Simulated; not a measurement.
Entries from a set of simulations; values are calculated unless marked as measured.

```
! title: Lattice dynamics of (GaN)2(ZnO)2 [0001] superlattice, started as wurtzite
! method: DFT PBEsol, scalar-relativistic, plane waves, PAW
! program: unnamed code
! settings of one run: cutoff 420 eV, 12×12×4 k-mesh, Methfessel-Paxton occupations, smearing width 0.2 eV
! cost: 4 runs, 7.4 min in all on 4 threads of Arm Neoverse V2, shared host (the runs of this entry)
! notes: The structure was built from a prototype and need not be the compound’s stable phase. With no gap, or one that is small against the smearing, the frequencies hang on the k mesh and the smearing, most of all near Kohn anomalies. A semilocal functional can close a gap that the real compound would have, so the metallic treatment may be an artefact of the level. The starting cell was built on a prototype and not taken from a measurement, so the phase need not exist. These are harmonic frequencies at zero temperature: anharmonic shifts, linewidths and thermal expansion are left out.
! space group after relaxation (within 0.01 Å): P3m1
! volume per atom: 11.8 Å³
! electronic character: no gap on this mesh
! highest optical mode at the zone centre (no LO-TO term): 686 cm⁻¹
! lowest optical zone-centre mode: 74.6 cm⁻¹
! imaginary modes at Γ (the only wavevector solved): none
CELL_PARAMETERS angstrom
3.25550 0.00000 0.00000
-1.62775 2.81934 0.00000
0.00000 0.00000 10.29093
ATOMIC_POSITIONS crystal
Ga 0.33333 0.66667 0.00423
Ga 0.66667 0.33333 0.25823
N 0.33333 0.66667 0.18739
N 0.66667 0.33333 0.44152
O 0.33333 0.66667 0.70204
O 0.66667 0.33333 0.94381
Zn 0.33333 0.66667 0.48784
Zn 0.66667 0.33333 0.72494
```

[Logs are printed without paths, hosts, clocks, repeated set-up lines and the standing remarks that a program may print on its own settings, such as how far it seeks lower states.]

[Hosts, paths, dates, database ids (printed as entryN), source tags and the programs' standing remarks are cut or masked in the printed files.]
